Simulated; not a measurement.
## Simulated STM of ZrSi2N4, 3 layers, AA'

What would an STM show on ZrSi2N4, 3 layers, AA' at several biases?

Program: an electronic-structure code. Level of theory: plane-wave DFT, LDA, built-in PAW, in the first sound run; inputs show where later runs differ. Results are calculated unless marked as measured.

Most raw output is cut from this account.

## Step 1: Starting point

The cell holds 21 atoms: 12 N, 6 Si and 3 Zr. Its edges and angles: a = 2.920 Å, b = 2.920 Å, c = 88.592 Å, α = 90.0°, β = 90.0°, γ = 120.0°. Vacuum lies along c.

Structure file:

```xyz
21
Lattice="2.9200 0.0000 0.0000 -1.4600 2.5288 0.0000 0.0000 0.0000 88.5925" Properties=species:S:1:pos:R:3
N     0.0000    0.0000   29.9000
Si    0.0000    1.6859   30.3694
N     0.0000    1.6859   32.1194
Zr    0.0000    0.0000   33.6321
N     0.0000    1.6859   35.1447
Si    0.0000    1.6859   36.8947
N     0.0000    0.0000   37.3642
N     0.0000    1.6859   40.5642
Si    0.0000    0.0000   41.0336
N     0.0000    0.0000   42.7836
Zr    0.0000    1.6859   44.2962
N     0.0000    0.0000   45.8089
Si    0.0000    0.0000   47.5589
N     0.0000    1.6859   48.0283
N     0.0000    0.0000   51.2283
Si    0.0000    1.6859   51.6977
N     0.0000    1.6859   53.4477
Zr    0.0000    0.0000   54.9604
N     0.0000    1.6859   56.4730
Si    0.0000    1.6859   58.2230
N     0.0000    0.0000   58.6925
```

## Step 2: Relaxation

The starting cell is a guess, so the in-plane lattice and the atoms are relaxed first, with the slab cut off from its images along the normal.

input.yaml

```yaml
crystal:
  lattice:
    - [2.92, 0.0, 0.0]
    - [-1.46, 2.5287941791, 0.0]
    - [0.0, 0.0, 88.5924572804]
  atoms:
    - { symbol: "N", position: [0.0, 0.0, 0.3375005155] }
    - { symbol: Si, position: [0.3333333333, 0.6666666667, 0.3427992993] }
    - { symbol: "N", position: [0.3333333333, 0.6666666667, 0.3625526739] }
    - { symbol: Zr, position: [0.0, 0.0, 0.3796268582] }
    - { symbol: "N", position: [0.3333333333, 0.6666666667, 0.3967010423] }
    - { symbol: Si, position: [0.3333333333, 0.6666666667, 0.416454417] }
    - { symbol: "N", position: [0.0, 0.0, 0.4217532008] }
    - { symbol: "N", position: [0.3333333333, 0.6666666667, 0.4578736573] }
    - { symbol: Si, position: [0.0, 0.0, 0.4631724412] }
    - { symbol: "N", position: [0.0, 0.0, 0.4829258158] }
    - { symbol: Zr, position: [0.3333333333, 0.6666666667, 0.5] }
    - { symbol: "N", position: [0.0, 0.0, 0.5170741842] }
    - { symbol: Si, position: [0.0, 0.0, 0.5368275588] }
    - { symbol: "N", position: [0.3333333333, 0.6666666667, 0.5421263427] }
    - { symbol: "N", position: [0.0, 0.0, 0.5782467992] }
    - { symbol: Si, position: [0.3333333333, 0.6666666667, 0.583545583] }
    - { symbol: "N", position: [0.3333333333, 0.6666666667, 0.6032989577] }
    - { symbol: Zr, position: [0.0, 0.0, 0.6203731418] }
    - { symbol: "N", position: [0.3333333333, 0.6666666667, 0.6374473261] }
    - { symbol: Si, position: [0.3333333333, 0.6666666667, 0.6572007007] }
    - { symbol: "N", position: [0.0, 0.0, 0.6624994845] }
  periodic: [true, true, false]
kpoints:
  mp_grid: { grid: [11, 11, 1] }
hamiltonian:
  xc: lda
scf:
  occupations: { method: fermi_dirac, width: 0.05 }
  convergence: { dr2_threshold: 1.0e-09 }
relax:
  f_tol: 0.015
  max_steps: 90
  cell: {}
output:
  write_potential: true
  write_density: true
  volumetric_format: npy
```

Started as:

```
> dft run input.yaml --threads 4 --pin off --max-ram 12288MiB --backend cpu --events-out ev --progress --plain --runs-dir out
```

Elapsed: 10 min, on 4 threads of Arm Neoverse V2, shared host; peak memory 2 GiB.

The steps of the relaxation:

```tsv
step	energy less that of the first step (eV)	largest force component (eV/Å)	volume (Å³)
1	0.0000	3.4729	654.17
2	-3.6375	0.8625	668.34
3	-4.1333	0.9437	690.56
4	-4.1986	0.2805	692.88
5	-4.2268	0.1502	692.53
6	-4.2599	0.1856	692.37
7	-4.2963	0.2186	692.57
8	-4.3309	0.2258	692.87
9	-4.3571	0.0608	693.82
10	-4.3591	0.0439	694.64
11	-4.3597	0.0659	694.95
12	-4.3607	0.0374	694.42
13	-4.3606	0.0012	694.64
14*	-4.4354	0.0019	694.64
15	-4.4345	0.0093	696.03
16	-4.4344	0.0025	696.14
17*	-4.4364	0.0025	696.14
```

Relaxation steps marked * repeat the geometry before them on a plane-wave basis chosen anew for their cell, so energy and pressure can jump there.

Forces are held to the 12 operations that the run works with; a distortion that breaks them can't arise in this run.

```tsv
cell as run	before	after	change
a (Å)	2.920	3.012	+3.2 %
b (Å)	2.920	3.012	+3.2 %
```

The atoms that moved most (Å, along periodic axes as changes of fractional coordinates times the final cell, across vacuum about the mean position):

```tsv
atom	dx	dy	dz	length
N21	0.000	0.000	-1.480	1.480
N1	0.000	0.000	1.480	1.480
Si20	0.000	0.000	-1.471	1.471
Si2	0.000	0.000	1.471	1.471
N19	0.000	0.000	-1.445	1.445
N3	0.000	0.000	1.445	1.445
Zr18	0.000	0.000	-1.182	1.182
Zr4	0.000	0.000	1.182	1.182
```

Final coordinates:

```xyz
21
Lattice="3.0122 0.0000 0.0000 -1.5061 2.6086 0.0000 0.0000 0.0000 88.5925" Properties=species:S:1:pos:R:3
N     0.0000    0.0000   31.3799
Si    0.0000    1.7391   31.8402
N     0.0000    1.7391   33.5647
Zr    0.0000    0.0000   34.8137
N     0.0000    1.7391   36.0632
Si    0.0000    1.7391   37.7867
N     0.0000    0.0000   38.2386
N     0.0000    1.7391   40.8712
Si    0.0000    0.0000   41.3231
N     0.0000    0.0000   43.0468
Zr    0.0000    1.7391   44.2962
N     0.0000    0.0000   45.5457
Si    0.0000    0.0000   47.2693
N     0.0000    1.7391   47.7213
N     0.0000    0.0000   50.3538
Si    0.0000    1.7391   50.8058
N     0.0000    1.7391   52.5293
Zr    0.0000    0.0000   53.7788
N     0.0000    1.7391   55.0278
Si    0.0000    1.7391   56.7523
N     0.0000    0.0000   57.2125
```

The lattice constant a goes from 2.920 to 3.012 Å.

## Step 3: Band densities for the images

This step: plane-wave DFT, LDA, built-in PAW; Tersoff-Hamann images.

In the Tersoff-Hamann model the current follows the density of the states between the Fermi level and the bias, at the tip's place. That density is a faint tail, so the mesh is dense, empty bands are added and converged tightly, and narrow windows give the spectrum.

The cell differs from the one that the last finished run ended in (c 88.592 → 42.833 Å).

input.yaml

```yaml
crystal:
  lattice:
    - [3.0122095481, 0.0, 0.0]
    - [-1.506104774, 2.6086499901, 0.0]
    - [0.0, 0.0, 42.8325957776]
  atoms:
    - { symbol: "N", position: [0.0, 0.0, 0.1984469969] }
    - { symbol: Si, position: [0.3333333333, 0.6666666667, 0.2091916027] }
    - { symbol: "N", position: [0.3333333333, 0.6666666667, 0.249453597] }
    - { symbol: Zr, position: [0.0, 0.0, 0.2786135673] }
    - { symbol: "N", position: [0.3333333333, 0.6666666667, 0.3077851948] }
    - { symbol: Si, position: [0.3333333333, 0.6666666667, 0.3480239346] }
    - { symbol: "N", position: [0.0, 0.0, 0.3585754318] }
    - { symbol: "N", position: [0.3333333333, 0.6666666667, 0.4200366651] }
    - { symbol: Si, position: [0.0, 0.0, 0.430588143] }
    - { symbol: "N", position: [0.0, 0.0, 0.4708288597] }
    - { symbol: Zr, position: [0.3333333333, 0.6666666667, 0.5] }
    - { symbol: "N", position: [0.0, 0.0, 0.5291711403] }
    - { symbol: Si, position: [0.0, 0.0, 0.569411857] }
    - { symbol: "N", position: [0.3333333333, 0.6666666667, 0.5799633349] }
    - { symbol: "N", position: [0.0, 0.0, 0.6414245682] }
    - { symbol: Si, position: [0.3333333333, 0.6666666667, 0.6519760654] }
    - { symbol: "N", position: [0.3333333333, 0.6666666667, 0.6922148052] }
    - { symbol: Zr, position: [0.0, 0.0, 0.7213864327] }
    - { symbol: "N", position: [0.3333333333, 0.6666666667, 0.750546403] }
    - { symbol: Si, position: [0.3333333333, 0.6666666667, 0.7908083973] }
    - { symbol: "N", position: [0.0, 0.0, 0.8015530031] }
kpoints:
  mp_grid: { grid: [24, 24, 1] }
hamiltonian:
  xc: lda
scf:
  occupations: { method: fermi_dirac, width: 0.05 }
  convergence: { dr2_threshold: 1.0e-09 }
  n_extra_bands: 31
efield:
  axis: 3
  dipole_correction: true
  ramp_position: 0.97
  ramp_width: 0.06
output:
  band_densities:
    - { e_range: [-0.8, 0] }
    - { e_range: [-2.0, 0] }
    - { e_range: [-3.0, 0] }
    - { e_range: [0, 0.8] }
    - { e_range: [0, 2.0] }
    - { e_range: [0, 3.0] }
    - { e_range: [-3.0, -2.8] }
    - { e_range: [-2.8, -2.6] }
    - { e_range: [-2.6, -2.4] }
    - { e_range: [-2.4, -2.2] }
    - { e_range: [-2.2, -2.0] }
    - { e_range: [-2.0, -1.8] }
    - { e_range: [-1.8, -1.6] }
    - { e_range: [-1.6, -1.4] }
    - { e_range: [-1.4, -1.2] }
    - { e_range: [-1.2, -1.0] }
    - { e_range: [-1.0, -0.8] }
    - { e_range: [-0.8, -0.6] }
    - { e_range: [-0.6, -0.4] }
    - { e_range: [-0.4, -0.2] }
    - { e_range: [-0.2, 0.0] }
    - { e_range: [0.0, 0.2] }
    - { e_range: [0.2, 0.4] }
    - { e_range: [0.4, 0.6] }
    - { e_range: [0.6, 0.8] }
    - { e_range: [0.8, 1.0] }
    - { e_range: [1.0, 1.2] }
    - { e_range: [1.2, 1.4] }
    - { e_range: [1.4, 1.6] }
    - { e_range: [1.6, 1.8] }
    - { e_range: [1.8, 2.0] }
    - { e_range: [2.0, 2.2] }
    - { e_range: [2.2, 2.4] }
    - { e_range: [2.4, 2.6] }
    - { e_range: [2.6, 2.8] }
    - { e_range: [2.8, 3.0] }
  band_residual_tolerance: 0.0001
  dos: { projected: true, e_range: [-5, 4] }
  write_potential: true
  write_density: true
  volumetric_format: npy
```

Wall time 94 s (4 threads); peak memory 2.3 GiB; 6.2 min of CPU time.

This step gave:

```
dipole along the normal  : 5.56e-7 e·Å
decay constant at -0.8 V : 1.787 Å⁻¹
decay constant at -2 V   : 1.570 Å⁻¹
decay constant at -3 V   : 1.550 Å⁻¹
decay constant at +0.8 V : 1.388 Å⁻¹
decay constant at +2 V   : 1.259 Å⁻¹
decay constant at +3 V   : 1.294 Å⁻¹
```

Tip height over the top atom over a1 and a2. Constant current at the density 2.567e-08 e/Å^3, sample bias +0.8 V.

Ten even steps from '_' (4.962 Å) to '@' (5.019 Å):
```
@@@@@@@@%%%%######************######%%%%@@@@@@@@
@@@@@@@@%%%%%%##################%%%%%%@@@@@@@@@@
@@@@@@%%%%%%%%%%%%%%####%%%%%%%%%%%%%%@@@@@@@@@@
%%%%%%%%%%%%%%%%%%%%%%%%%%%%%%%%%%%%%%%%%%%%%%%%
%%%%%%%%%%%%%%%%%%@@@@%%%%%%%%%%%%%%%%%%%%%%%%%%
####%%%%%%%%@@@@@@@@@@@@@@%%%%%%%%##############
######%%%%%%@@@@@@@@@@@@%%%%%%######************
**####%%%%%%@@@@@@@@@@%%%%%%####****++++++++++**
****##%%%%@@@@@@@@@@@@%%%%##****++++========++++
++**####%%@@@@@@@@@@%%####**++++====------====++
++**####%%%%@@@@%%%%####**++====--::::::::--====
++**##%%%%%%@@%%%%%%##**++==--::::......::::--==
++**##%%%%%%%%%%%%##**++==--::............::--==
++**##%%%%%%%%%%##**++==--::....______....::--==
**####%%%%%%%%####**++==::....________....::==++
**##%%%%%%%%%%##**++==--::..__________..::--==++
####%%%%%%%%####**++==::....________....::==++**
##%%%%%%%%%%##**++==--::....______....::--==++**
%%%%@@@@%%%%##**++==--::............::--==++**##
%%@@@@@@%%%%##**++==--::::......::::--==++**##%%
@@@@@@@@%%%%##**++====--::::::::--====++**##%%%%
@@@@@@@@%%%%##**++++====------====++++**##%%%%@@
@@@@@@@@%%%%##****++++========++++****##%%%%@@@@
@@@@@@@@%%%%####****++++++++++****####%%%%@@@@@@
```
Columns: a1 from 0 to 0.958; rows upwards: a2 from 0 to 0.958.

Tip height over the top atom over a1 and a2. Constant current at the density 8.035e-08 e/Å^3, sample bias +2 V.

Ten even steps from '_' (4.977 Å) to '@' (5.012 Å):
```
@@@@@@@@%%%%####****************####%%%%@@@@@@@@
@@@@@@@@%%%%%%##################%%%%%%@@@@@@@@@@
@@@@@@%%%%%%%%%%%%%%%%%%%%%%%%%%%%%%%%@@@@@@@@@@
%%%%%%%%%%%%%%%%%%%%%%%%%%%%%%%%%%%%%%%%%%%%%%%%
%%%%%%%%%%%%%%%%@@@@@@@@%%%%%%%%%%%%%%%%%%%%%%%%
####%%%%%%%%@@@@@@@@@@@@@@%%%%%%%%##############
######%%%%%%@@@@@@@@@@@@%%%%%%######************
****##%%%%@@@@@@@@@@@@@@%%%%##******++++++++++**
****##%%%%@@@@@@@@@@@@%%%%##****++++========++++
++**##%%%%@@@@@@@@@@%%%%##**++====----------====
++**##%%%%@@@@@@@@%%%%##**++==----::::::::----==
++**##%%%%%%@@%%%%%%##**++==--::::......::::--==
++**##%%%%%%%%%%%%##**++==--::............::--==
++**##%%%%%%%%%%##**++==--::....______....::--==
****##%%%%%%%%##****==--::....________....::--==
**##%%%%%%%%%%##**++==--::..__________..::--==++
####%%%%%%%%####**++--::....________....::--++**
##%%%%%%%%%%##**++==--::....______....::--==++**
%%%%@@@@%%%%##**++==--::............::--==++**##
%%@@@@@@%%%%##**++==--::::......::::--==++**##%%
@@@@@@@@%%%%##**++==----::::::::----==++**##%%%%
@@@@@@@@%%%%##**++++==----------==++++**##%%%%@@
@@@@@@@@%%%%##****++============++****##%%%%@@@@
@@@@@@@@%%%%####****++++++++++****####%%%%@@@@@@
```
Columns: a1 from 0 to 0.958; rows upwards: a2 from 0 to 0.958.

Tip height over the top atom over a1 and a2. Constant current at the density 9.689e-08 e/Å^3, sample bias +3 V.

Ten even steps from '0' (4.94 Å) to '9' (5.06 Å):
```
444455555666666555554444
444555666777776665554444
445566677788777666554444
455667788888887766554444
455677889999887765544444
456678899999887665444444
556788999999887655433334
556789999999876554333334
567789999998776543322334
567889999988765432222234
567889999887654322112234
567788888776543211111234
567788887765432110011234
566777776654321000001234
556677665543210000001234
556666655432110000011234
555665554322100000012234
455555443321100000112334
455554433221110011122334
444444433222111112223344
444444433322222222333444
444444433333333333334444
444444444444444444444444
444444455555555555444444
```
Columns: a1 from 0 to 0.958; rows upwards: a2 from 0 to 0.958.

Tip height over the top atom over a1 and a2. Constant current at the density 5.960e-05 e/Å^3, sample bias -2 V.

Ten even steps from '0' (2.85 Å) to '9' (3.15 Å):
```
999887654322223456788999
998876543322233456788999
988766543222234566788999
887665432212234566788888
776654322112234566778888
665543221112234556677777
654432211112234456666666
443322111112233445555555
333221111112233344444444
322211111112223333333333
222222222222222222222222
222222222222222211111222
223333333322211111111112
333444443332211000001122
344555544332210000001223
455666554432110000011234
666666665432110000112345
677777665432110001123456
788887765432110011234567
888888765432111112345678
999988765432211223456788
999988765432212234567889
999988765432222345678899
999987664332223346678999
```
Columns: a1 from 0 to 0.958; rows upwards: a2 from 0 to 0.958.

Density over a1 and a2. Constant height 5 Å over the top atom, sample bias -0.8 V.

Values in units of 1e-9 e/Å³, 12 rows by 16 columns, each cell a mean:
```
2.8 2.7 2.3 2.0 1.6 1.3 1.0 0.9 0.9 1.1 1.4 1.7 2.1 2.5 2.7 2.8
2.5 2.3 1.9 1.6 1.3 1.0 0.9 0.9 1.0 1.2 1.5 1.8 2.2 2.4 2.6 2.6
2.0 1.8 1.5 1.2 1.0 0.8 0.8 0.8 1.0 1.2 1.5 1.7 2.0 2.2 2.2 2.2
1.5 1.3 1.1 0.9 0.8 0.7 0.7 0.8 1.0 1.1 1.4 1.5 1.7 1.7 1.7 1.6
1.1 1.0 0.9 0.8 0.8 0.7 0.8 0.8 0.9 1.0 1.2 1.2 1.3 1.3 1.3 1.2
0.9 0.9 0.9 0.9 0.9 0.9 0.9 0.9 0.9 0.9 0.9 0.9 0.9 0.9 0.9 0.9
1.0 1.1 1.1 1.2 1.2 1.1 1.0 1.0 0.9 0.8 0.7 0.7 0.7 0.7 0.8 0.9
1.3 1.5 1.5 1.6 1.5 1.4 1.2 1.0 0.8 0.7 0.6 0.6 0.7 0.8 1.0 1.1
1.8 2.0 2.0 2.0 1.8 1.6 1.3 1.1 0.8 0.7 0.6 0.7 0.8 1.0 1.3 1.6
2.3 2.4 2.4 2.3 2.0 1.7 1.3 1.1 0.8 0.7 0.7 0.9 1.2 1.4 1.8 2.1
2.7 2.8 2.6 2.4 2.0 1.7 1.3 1.0 0.8 0.8 1.0 1.2 1.6 1.9 2.3 2.5
2.9 2.8 2.6 2.3 1.9 1.5 1.2 1.0 0.9 1.0 1.2 1.5 1.9 2.3 2.6 2.8
```
Columns: a1 from 0 to 0.958; rows upwards: a2 from 0 to 0.958.

Local density of states 4 A over the top atom against energy, zero at the Fermi level of the run, which the smearing sets inside the gap; values in e/(Å³ eV):

```tsv
energy (eV)	mean over the cell	over N (atom 21)	over Si (atom 20)
-2.90	1.2e-6	1.3e-6	1.1e-6
-2.70	8.5e-7	1.0e-6	7.6e-7
-2.50	8.5e-7	1.1e-6	7.4e-7
-2.30	5.2e-6	5.7e-6	4.9e-6
-2.10	5.4e-6	5.9e-6	5.1e-6
-1.90	3.0e-6	3.6e-6	2.7e-6
-1.70	2.6e-6	3.6e-6	2.1e-6
-1.50	2.5e-6	3.4e-6	2.2e-6
-1.30	2.8e-6	3.5e-6	2.4e-6
-1.10	1.0e-6	1.4e-6	8.9e-7
-0.90	5.3e-7	8.3e-7	4.1e-7
-0.70	2.0e-7	4.4e-7	9.3e-8
-0.50	5.2e-8	1.4e-7	6.9e-9
-0.30	0	0	0
-0.10	0	0	0
0.10	0	0	0
0.30	0	0	0
0.50	0	0	0
0.70	2.1e-6	2.3e-6	2.2e-6
0.90	8.8e-7	1.0e-6	9.7e-7
1.10	1.9e-7	2.2e-7	1.9e-7
1.30	1.2e-8	1.2e-8	1.0e-8
1.50	7.8e-7	7.7e-7	7.9e-7
1.70	8.2e-7	8.1e-7	8.3e-7
1.90	0	0	0
2.10	0	0	0
2.30	0	0	0
2.50	0	0	0
2.70	1.3e-7	7.0e-8	2.9e-7
2.90	1.3e-6	7.9e-7	2.6e-6
```

States from 0 to 2 eV. Table of planar mean of the window's density by height over the top atom:

```tsv
height over the top atom (Å)	planar mean of the window's density (e/Å³)
1.50	5.4e-4
1.75	3.0e-4
2.00	1.6e-4
2.25	8.4e-5
2.50	4.4e-5
2.75	2.3e-5
3.00	1.2e-5
3.25	6.4e-6
3.50	3.4e-6
3.75	1.8e-6
4.00	9.5e-7
4.25	5.1e-7
4.50	2.7e-7
4.75	1.5e-7
5.00	8.0e-8
5.25	4.4e-8
5.50	2.4e-8
5.75	1.4e-8
6.00	7.5e-9
6.25	4.2e-9
6.50	2.4e-9
6.75	1.4e-9
7.00	7.7e-10
```

(Continued in part 2 of 2.)

[Logs are printed without paths, hosts, clocks, repeated set-up lines and the standing remarks that a program may print on its own settings, such as how far it seeks lower states.]

[Hosts, paths, dates, database ids (printed as entryN), source tags and the programs' standing remarks are cut or masked in the printed files.]
